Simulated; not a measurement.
# Stack of Sc2CCl2 MXene under Sc2CS2 MXene, unshifted in a perpendicular field

What dipole does a perpendicular field induce in the stack of Sc2CCl2 MXene under Sc2CS2 MXene, unshifted? A positive field points along +c.

Method: plane-wave DFT, LDA, built-in PAW.

## 1. Set-up

The cell holds 10 atoms: 2 Cl, 4 Sc, 2 C and 2 S. Its edges and angles: a = 3.226 Å, b = 3.226 Å, c = 61.396 Å, α = 90.0°, β = 90.0°, γ = 120.0°. Regions: layer 1: Sc2CCl2 MXene, 5 atoms (2 Cl, 2 Sc and 1 C); layer 2: Sc2CS2 MXene, 5 atoms (2 S, 2 Sc and 1 C). Vacuum lies along c.

## 2. Relaxation

The starting cell is a guess, so the in-plane lattice and the atoms are relaxed first, with the slab cut off from its images along the normal.

input.yaml

```yaml
crystal:
  lattice:
    - [3.22608, 0.0, 0.0]
    - [-1.61304, 2.7938672346, 0.0]
    - [0.0, 0.0, 61.3955243299]
  atoms:
    - { symbol: Cl, position: [0.3333333333, 0.6666666667, 0.3762489245] }
    - { symbol: Sc, position: [0.6666666667, 0.3333333333, 0.4046164306] }
    - { symbol: C, position: [0.0, 0.0, 0.425349623] }
    - { symbol: Sc, position: [0.3333333333, 0.6666666667, 0.4460828154] }
    - { symbol: Cl, position: [0.6666666667, 0.3333333333, 0.4744503215] }
    - { symbol: S, position: [0.3333333333, 0.6666666667, 0.5241282098] }
    - { symbol: Sc, position: [0.6666666667, 0.3333333333, 0.5532064503] }
    - { symbol: C, position: [0.0, 0.0, 0.5739396426] }
    - { symbol: Sc, position: [0.3333333333, 0.6666666667, 0.594672835] }
    - { symbol: S, position: [0.6666666667, 0.3333333333, 0.6237510755] }
  periodic: [true, true, false]
kpoints:
  mp_grid: { grid: [12, 12, 1] }
hamiltonian:
  xc: lda
scf:
  occupations: { method: fermi_dirac, width: 0.05 }
  convergence: { dr2_threshold: 1.0e-09 }
relax:
  f_tol: 0.004
  max_steps: 90
  cell: {}
output:
  write_potential: true
  write_density: true
  volumetric_format: npy
```

The run is started by

```sh
> dft run input.yaml --threads 4 --pin off --max-ram 6144MiB --backend cpu --events-out ev --progress --plain --runs-dir out
```

Numbers of over 12 decimals in the logs are rounded to 6 here.

Output:

```text
Warning: relax.cell: scf.convergence.dr2_threshold = 1e-9 eV is looser than the 1.57526345787e-10 eV advised for a relaxation that steers and ends on the stress (1e-10 eV for each atom of the cell: 10, times the square of relax.cell.stress_2d_tol = 0.05 N/m over 25.2 Å (the atoms' height at the walk's start and 5 Å past either face), 1.984e-2 GPa, over a crystal's default 0.05). What an SCF threshold leaves in a stress goes as its square root, and in the free energy as the threshold itself, and one threshold admits the most on a small cell: [figures from the program's tests cut] Set scf.convergence.dr2_threshold to 1.57526345787e-10 eV or tighter. [rest of the remark cut]
Engine: dft, x86_64-unknown-linux-gnu
Pseudopotentials: kind: paw
Pseudopotential: Cl, paw, valence charge 7, recommended cutoff 420 eV (normal), Cl.paw
Pseudopotential: Sc, paw, valence charge 11, recommended cutoff 420 eV (normal), Sc.paw
Pseudopotential: C, paw, valence charge 4, recommended cutoff 420 eV (normal), C.paw
Pseudopotential: S, paw, valence charge 6, recommended cutoff 420 eV (normal), S.paw
Functional definition: SPW92
  exchange = slater_x
  correlation = pw_c
Crystal: 10 atoms, lattice volume = 553.373 Å³
Basis set: ecut = 420 eV, 11005 PW (Γ)
Bands: 49, of which v1, the nominal top of the filled ones, is band 39 counted from 1 (38 counted from 0)
Symmetry: 6 space group operations
Space group: P3m1 (ITA 156), of the structure as read, at distance tolerance 8.2e-5 Å
k-points: 19 of 144 (time reversal used)
Non-local potential: Cl, projectors of the file, l = 0: 2, l = 1: 2, l = 2: 2
Non-local potential: Sc, projectors of the file, l = 0: 3, l = 1: 2, l = 2: 3, l = 3: 1
Non-local potential: C, projectors of the file, l = 0: 2, l = 1: 2, l = 2: 1
Non-local potential: S, projectors of the file, l = 0: 2, l = 1: 2, l = 2: 2
PAW form: soft (Blöchl's): semilocal exchange-correlation on the pseudo side does not see the compensation charge
PAW frozen core: Cl, regenerated for the run's functional, and the local potential with it (the file was generated under x = pbe(κ = 0.804, μ = 0.219515), c = pbe(β = 0.066725))
PAW frozen core: Sc, regenerated for the run's functional, and the local potential with it (the file was generated under x = pbe(κ = 0.804, μ = 0.219515), c = pbe(β = 0.066725))
PAW frozen core: C, regenerated for the run's functional, and the local potential with it (the file was generated under x = pbe(κ = 0.804, μ = 0.219515), c = pbe(β = 0.066725))
PAW frozen core: S, regenerated for the run's functional, and the local potential with it (the file was generated under x = pbe(κ = 0.804, μ = 0.219515), c = pbe(β = 0.066725))
PAW one-centre angular grid: Cl, 110 points (default); XC on 64 Gauss nodes
PAW one-centre angular grid: Sc, 590 points (default); XC on 64 Gauss nodes
PAW one-centre angular grid: C, 110 points (default); XC on 64 Gauss nodes
PAW one-centre angular grid: S, 110 points (default); XC on 64 Gauss nodes
Initial density: superposition of atomic densities (neutral atoms: chi_scale 0, normalization atom), corrected by the library's trained network
Initial wavefunctions: pseudopotential atomic-orbital guess
Functional: x = slater, c = lda
SCF iter   1: F=—  HF=-12681.082847 eV  |F-HF|=—  |Δ(HF+E_count)|=         —  Δρ=5.27e-3  dr2=3.11e0  ethr=1.77e-3  ⟨swp⟩=11.0  Hψ=5687  notcnv=0  defer=25
preconditioner: auto → LDOS  [metal: Δε(μ)=0.042 eV  Ē_g=7.747 eV  σ=0.050 eV  W_gap=0.20  n_scr=38 (ndim 8)  ℏωp=10.7 eV  f_vac=0.695  D(μ)=3.86/eV (n_scr^D=20)  β→1.0]
SCF iter   2: F=—  HF=-12681.110730 eV  |F-HF|=—  |Δ(HF+E_count)|=   2.79e-2  Δρ=4.57e-3  dr2=7.73e-1  ethr=1.77e-3  ⟨swp⟩=3.8  Hψ=1649  notcnv=0  defer=59
SCF iter   3: F=—  HF=-12681.001571 eV  |F-HF|=—  |Δ(HF+E_count)|=   1.09e-1  Δρ=1.60e-3  dr2=1.10e-1  ethr=9.91e-4  ⟨swp⟩=3.5  Hψ=1606  notcnv=0  defer=64
SCF iter   4: F=—  HF=-12680.993687 eV  |F-HF|=—  |Δ(HF+E_count)|=   7.88e-3  Δρ=8.16e-4  dr2=3.63e-2  ethr=1.42e-4  ⟨swp⟩=3.0  Hψ=1668  notcnv=0  defer=64
SCF iter   5: F=—  HF=-12680.992375 eV  |F-HF|=—  |Δ(HF+E_count)|=   1.31e-3  Δρ=3.94e-4  dr2=6.71e-3  ethr=4.66e-5  ⟨swp⟩=2.2  Hψ=1254  notcnv=0  defer=64
SCF iter   6: F=—  HF=-12680.992159 eV  |F-HF|=—  |Δ(HF+E_count)|=   2.16e-4  Δρ=1.93e-4  dr2=5.08e-4  ethr=8.61e-6  ⟨swp⟩=2.3  Hψ=1024  notcnv=0  defer=64
SCF iter   7: F=—  HF=-12680.992249 eV  |F-HF|=—  |Δ(HF+E_count)|=   9.08e-5  Δρ=9.45e-5  dr2=1.02e-4  ethr=6.52e-7  ⟨swp⟩=3.1  Hψ=1638  notcnv=0  defer=64
SCF iter   8: F=—  HF=-12680.992245 eV  |F-HF|=—  |Δ(HF+E_count)|=   4.88e-6  Δρ=2.57e-5  dr2=4.98e-6  ethr=1.30e-7  ⟨swp⟩=2.7  Hψ=1599  notcnv=0  defer=64
SCF iter   9: F=—  HF=-12680.992266 eV  |F-HF|=—  |Δ(HF+E_count)|=   2.11e-5  Δρ=1.02e-5  dr2=2.00e-6  ethr=6.39e-9  ⟨swp⟩=2.9  Hψ=1877  notcnv=0  defer=64
SCF iter  10: F=—  HF=-12680.992266 eV  |F-HF|=—  |Δ(HF+E_count)|=   1.08e-7  Δρ=2.54e-6  dr2=9.88e-8  ethr=2.57e-9  ⟨swp⟩=2.6  Hψ=1288  notcnv=0  defer=64
SCF iter  11: F=—  HF=-12680.992266 eV  |F-HF|=—  |Δ(HF+E_count)|=   1.30e-8  Δρ=7.62e-7  dr2=5.76e-9  ethr=1.27e-10  ⟨swp⟩=3.0  Hψ=1783  notcnv=0  defer=64
SCF iter  12: F=—  HF=-12680.992266 eV  |F-HF|=—  |Δ(HF+E_count)|=  7.26e-10  Δρ=3.35e-7  dr2=1.66e-9  ethr=1.28e-12  ⟨swp⟩=12.0  Hψ=7566  notcnv=0
SCF iter  13: F=-12680.992266 eV  HF=-12680.992266 eV  |F-HF|=1.82e-12  |Δ(HF+E_count)|=  6.73e-11  Δρ=8.74e-8  dr2=6.39e-11  ethr=1.28e-12  ⟨swp⟩=10.0  Hψ=5751  notcnv=0
SCF 1 converged in 13 iterations: F = -12680.992266 eV  dr2 = 6.39e-11
  greatest PAW one-centre occupation: 0.998 electrons in one spin orbital (limit 2), on the Sc atom at site 8 (counted from 0), in its partial waves of l = 0
relax step   1: F+E_penalty+E_count = -12680.99226581 eV  Δ(F+E_penalty+E_count) = +0.000e0 eV  max|allowed force component| = 6.564e-1 eV/Å  Δτ_max = 0.0000 Å  P = +8.451 N/m  Ω = 553.373 Å³  fix = [c, alpha, beta]  reactions: c +0.000 N/m  (13 SCF iters, accepted)
Crystal: 10 atoms, lattice volume = 585.297 Å³
Basis set: ecut = 420 eV, 11629 PW (Γ)
Initial density: handed on by an earlier stage of this run
Initial wavefunctions: those handed on with the density
SCF iter   1: F=—  HF=-12681.384445 eV  |F-HF|=—  |Δ(HF+E_count)|=         —  Δρ=1.04e-2  dr2=3.32e0  ethr=3.10e-3  ⟨swp⟩=10.3  Hψ=4170  notcnv=0  defer=9
preconditioner: auto → LDOS  [metal: Δε(μ)=0.009 eV  Ē_g=7.875 eV  σ=0.050 eV  W_gap=0.04  n_scr=38 (ndim 8)  ℏωp=10.4 eV  f_vac=0.700  D(μ)=4.56/eV (n_scr^D=22)  β→1.0]
[...]
relax step   6: F+E_penalty+E_count = -12681.35955884 eV  Δ(F+E_penalty+E_count) = -3.954e-3 eV  max|allowed force component| = 4.111e-2 eV/Å  Δτ_max = 0.0834 Å  P = -0.139 N/m  Ω = 604.878 Å³  energy of the carried Pulay correction = -7.386e-3 eV  fix = [c, alpha, beta]  reactions: c -0.000 N/m  (12 SCF iters, accepted)
relax step   7: F+E_penalty+E_count = -12681.35997860 eV  Δ(F+E_penalty+E_count) = -4.198e-4 eV  max|allowed force component| = 1.118e-2 eV/Å  Δτ_max = 0.0176 Å  P = -0.031 N/m  Ω = 604.862 Å³  energy of the carried Pulay correction = -7.384e-3 eV  fix = [c, alpha, beta]  reactions: c -0.000 N/m  (10 SCF iters, accepted)
relax step   8: F+E_penalty+E_count = -12681.35999138 eV  Δ(F+E_penalty+E_count) = -1.278e-5 eV  max|allowed force component| = 2.275e-3 eV/Å  Δτ_max = 0.0059 Å  P = +0.000 N/m  Ω = 604.963 Å³  energy of the carried Pulay correction = -7.398e-3 eV  fix = [c, alpha, beta]  reactions: c +0.000 N/m  (9 SCF iters, accepted)
relax step   9: F+E_penalty+E_count = -12681.37212327 eV  Δ(F+E_penalty+E_count) = -1.213e-2 eV  max|allowed force component| = 2.270e-3 eV/Å  Δτ_max = 0.0000 Å  P = +0.204 N/m  Ω = 604.963 Å³  fix = [c, alpha, beta]  reactions: c +0.000 N/m  stress off target by 2.04e-1 N/m on what of the cell is left free  SCF on the basis re-selected at this cell (its energy is not comparable with the rows above)  (8 SCF iters)
relax step  10: F+E_penalty+E_count = -12681.37208173 eV  Δ(F+E_penalty+E_count) = +4.153e-5 eV  max|allowed force component| = 2.770e-3 eV/Å  Δτ_max = 0.0069 Å  P = +0.006 N/m  Ω = 606.005 Å³  energy of the carried Pulay correction = -1.461e-4 eV  fix = [c, alpha, beta]  reactions: c +0.000 N/m  (10 SCF iters, accepted)
iter 1 solved again at ethr=2.43e-7 eV; its pass at ethr=3.10e-3 eV (dr2=1.90e-4 eV) is discarded
SCF iter   1: F=—  HF=-12681.372176 eV  |F-HF|=—  |Δ(HF+E_count)|=         —  Δρ=3.38e-6  dr2=1.23e-8  ethr=2.43e-7  ⟨swp⟩=5.4  Hψ=9123  notcnv=0
eigensolver tolerance schedule: the retry pair's looser diagonalisation over-reported the residual by 15422.66 of it (diagonalisation noise at an unbounded share of the residual, at the tolerance the schedule requests for it); recorded, not acted on — ethr = c·dr2/N_el stays at c = 1.0e-1
preconditioner: auto → LDOS  [metal: Δε(μ)=0.030 eV  Ē_g=7.925 eV  σ=0.050 eV  W_gap=0.15  n_scr=36 (ndim 8)  ℏωp=10.2 eV  f_vac=0.710  D(μ)=3.96/eV (n_scr^D=20)  β→1.0]
SCF iter   2: F=—  HF=-12681.372214 eV  |F-HF|=—  |Δ(HF+E_count)|=   3.87e-5  Δρ=1.64e-6  dr2=1.78e-8  ethr=1.58e-11  ⟨swp⟩=5.9  Hψ=3767  notcnv=0
SCF iter   3: F=—  HF=-12681.372214 eV  |F-HF|=—  |Δ(HF+E_count)|=   3.70e-9  Δρ=5.84e-7  dr2=1.52e-9  ethr=1.58e-11  ⟨swp⟩=2.8  Hψ=1586  notcnv=0
SCF iter   4: F=—  HF=-12681.372214 eV  |F-HF|=—  |Δ(HF+E_count)|=   3.72e-8  Δρ=3.18e-7  dr2=1.32e-9  ethr=1.28e-12  ⟨swp⟩=18.4  Hψ=7972  notcnv=0
SCF iter   5: F=-12681.372214 eV  HF=-12681.372214 eV  |F-HF|=1.05e-9  |Δ(HF+E_count)|=   3.57e-8  Δρ=1.46e-7  dr2=2.72e-10  ethr=1.28e-12  ⟨swp⟩=7.6  Hψ=5684  notcnv=0
SCF 11 converged in 5 iterations: F = -12681.372214 eV  dr2 = 2.72e-10
relax step  11: F+E_penalty+E_count = -12681.37221447 eV  Δ(F+E_penalty+E_count) = -1.327e-4 eV  max|allowed force component| = 2.769e-3 eV/Å  Δτ_max = 0.0000 Å  P = +0.006 N/m  Ω = 606.005 Å³  fix = [c, alpha, beta]  reactions: c +0.000 N/m  stress off target by 6.15e-3 N/m on what of the cell is left free  SCF on the basis re-selected at this cell (its energy is not comparable with the rows above)  (5 SCF iters)
basis re-selected at this cell: Δ(F+E_penalty+E_count) = -1.327e-4 eV, ΔP = +0.001 N/m vs the last step (what re-selecting the basis moved, of the pressure what is left beyond the Pulay correction that the steps carried, after the strain that the cell walked since its last selection, with what the two solves' SCF thresholds leave and, on support functions, any second-order correction that the steps lacked; it is no m [...]
WARN: The output density's exchange-correlation potential varies sharply where the density is thin. Do not read a vacuum level from v_tot or v_xc, or from such a field of the output density. On a cell that repeats whose density bears no net charge and no dipole along the vacuum's axis use v_es (v_loc + v_h of the components); under efield.dipole_correction with no amplitude use v_es + v_field, which holds any externa [...]
SCF converged after 5 iterations
Free energy (F): -12681.372214 eV
Harris-Foulkes:  -12681.372214 eV  (|F-HF|=1.05e-9)
Internal energy: -12681.338767 eV  (E = F + TS)
E sigma→0 (E₀):  -12681.355491 eV
Entropy (-TS):   -0.033447 eV (-3.345 meV/atom)
Fermi energy:    -6.501324 eV
--- Per-component energies (eV) ---
  E_band       = -1729.026614
  E_kinetic    = 1766.284763
  E_local      = -556629.713480  (includes V_loc(G=0)·N_el)
  E_nonlocal   = 513.212005
  E_hartree    = 277083.331669
  E_xc         = -919.065091
  E_vxc        = -1060.084085  (∫ρ·V_xc dr)
  E_paw        = -6207.723843  (= ΣΔE_a)
  E_vpaw       = -485.389092  (= ΣTr[D̂ρ^β])
  E_aug_tail   = 0.000255  (compensation charges beyond the density's cutoff)
  E_ewald      = 271710.302219
  E_core_change = 2.032735  (= ΣΔE_core)
  E_smearing   = -0.033447  (= −TS)
  E_closure    = -0.000000  (closes the sum)
  Σ components = -12681.372214   (vs F -12681.372214, Δ=0.00e0)
--- Forces (eV/Å), atoms counted from 1 ---
  atom   1  Cl     0.00000000    -0.00000000    -0.00032851
  atom   2  Sc    -0.00000000     0.00000000     0.00068248
  atom   3  C      0.00000000    -0.00000000     0.00148153
  atom   4  Sc    -0.00000000    -0.00000000    -0.00125148
  atom   5  Cl     0.00000000     0.00000000     0.00007380
  atom   6  S      0.00000000    -0.00000000    -0.00214793
  atom   7  Sc     0.00000000     0.00000000     0.00283526
  atom   8  C     -0.00000000     0.00000000     0.00044407
  atom   9  Sc     0.00000000    -0.00000000    -0.00269477
  atom  10  S      0.00000000     0.00000000     0.00164906
  max |Σ_I F_I| component: 7.44e-4 eV/Å
--- 2D stress c σ (N/m, compression-positive) ---
        0.006152       0.000000      -0.000000
        0.000000       0.006152       0.000000
       -0.000000       0.000000       0.000000
  P = ½ c Tr σ = 0.0062 N/m
--- Band table (eV; the first three rows and the last of 19) ---
  k-point 0: bands = [... 35 lower, -6.4902, -6.4902, -5.9108, -4.9829, -4.9829, -4.0570, -4.0570, -3.7866, ... 6 higher]
  k-point 1: bands = [... 35 lower, -6.5779, -6.5374, -5.7516, -5.5514, -5.2325, -4.1900, -3.9280, -3.7023, ... 6 higher]
  k-point 2: bands = [... 35 lower, -6.7122, -6.6412, -6.6149, -5.8297, -5.6695, -4.5780, -3.8045, -3.6029, ... 6 higher]
  k-point 18: bands = [... 35 lower, -7.9373, -7.4264, -7.3713, -7.1535, -7.1393, -3.4987, -3.1484, -3.1463, ... 6 higher]
  the weakly bound empty levels are not read free of the cell's end (no_gap_told)
--- Relaxed structure (9 steps of the walk, 9 accepted, 2 SCFs on fresh bases) ---
  F+E_penalty+E_count = -12681.37221447 eV   max|allowed force component| = 2.769e-3 eV/Å   (the final SCF, on the basis selected at the relaxed cell)
  cell:  # Å, volume = 606.0050 Å³
    - [3.376016, 0.0, 0]
    - [-1.688008, 2.923715, 0]
    - [0, 0, 61.3955243299]
  atoms:
    - { symbol: Cl, position: [0.333333, 0.666667, 0.383040] }
    - { symbol: Sc, position: [0.666667, 0.333333, 0.409583] }
    - { symbol: C, position: [1.126261168625731e-17, 3.21788905321641e-18, 0.429306] }
    - { symbol: Sc, position: [0.333333, 0.666667, 0.449289] }
    - { symbol: Cl, position: [0.666667, 0.333333, 0.475578] }
    - { symbol: S, position: [0.333333, 0.666667, 0.524072] }
    - { symbol: Sc, position: [0.666667, 0.333333, 0.548494] }
    - { symbol: C, position: [-1.1469983907825933e-17, -3.2771382593829488e-18, 0.569910] }
    - { symbol: Sc, position: [0.333333, 0.666667, 0.591431] }
    - { symbol: S, position: [0.666667, 0.333333, 0.615743] }
```

Run time: 1.8 min. Hardware: 4 threads of AMD EPYC 9R14 (Zen 4), shared host; peak memory 1.3 GiB.

Step by step:

```
step  energy less that of the first step (eV)  largest force component (eV/Å)  volume (Å³)
   1                                   0.0000                          0.6564       553.37
   2                                  -0.1894                          0.8619       585.30
   3                                  -0.2949                          0.4710       588.27
   4                                  -0.3503                          0.1881       596.88
   5                                  -0.3633                          0.1326       605.62
   6                                  -0.3673                          0.0411       604.88
   7                                  -0.3677                          0.0112       604.86
   8                                  -0.3677                          0.0023       604.96
  9*                                  -0.3799                          0.0023       604.96
  10                                  -0.3798                          0.0028       606.01
 11*                                  -0.3799                          0.0028       606.01
```

Relaxation steps marked * repeat the geometry before them on a plane-wave basis chosen anew for their cell, so energy and pressure can jump there.

The run keeps the 6 symmetry operations that it works with, so distortions that break them were not tested.

```
cell as run  before  after  change
      a (Å)   3.226  3.376  +4.6 %
      b (Å)   3.226  3.376  +4.6 %
```

The atoms that moved most (Å, along periodic axes as changes of fractional coordinates times the final cell, across vacuum about the mean position):

```
atom     dx     dy      dz  length
 S10  0.000  0.000  -0.492   0.492
 Cl1  0.000  0.000   0.417   0.417
 Sc2  0.000  0.000   0.305   0.305
 Sc7  0.000  0.000  -0.289   0.289
  C8  0.000  0.000  -0.247   0.247
  C3  0.000  0.000   0.243   0.243
 Sc9  0.000  0.000  -0.199   0.199
 Sc4  0.000  0.000   0.197   0.197
```

Numbers from this step:

- energy at zero smearing: -12681.3555 eV

The lattice constant a goes from 3.226 to 3.376 Å.

(Part 1 of 3 ends here.)

[Logs are printed without paths, hosts, clocks, repeated set-up lines and the standing remarks that a program may print on its own settings, such as how far it seeks lower states.]

[Hosts, paths, dates, database ids (printed as entryN), source tags and the programs' standing remarks are cut or masked in the printed files.]

[Maps of the electrostatic potential energy from the program leave out the sawtooth potential of an applied field or a dipole correction, so their vacuum need not be flat; planar profiles and work functions include it.]
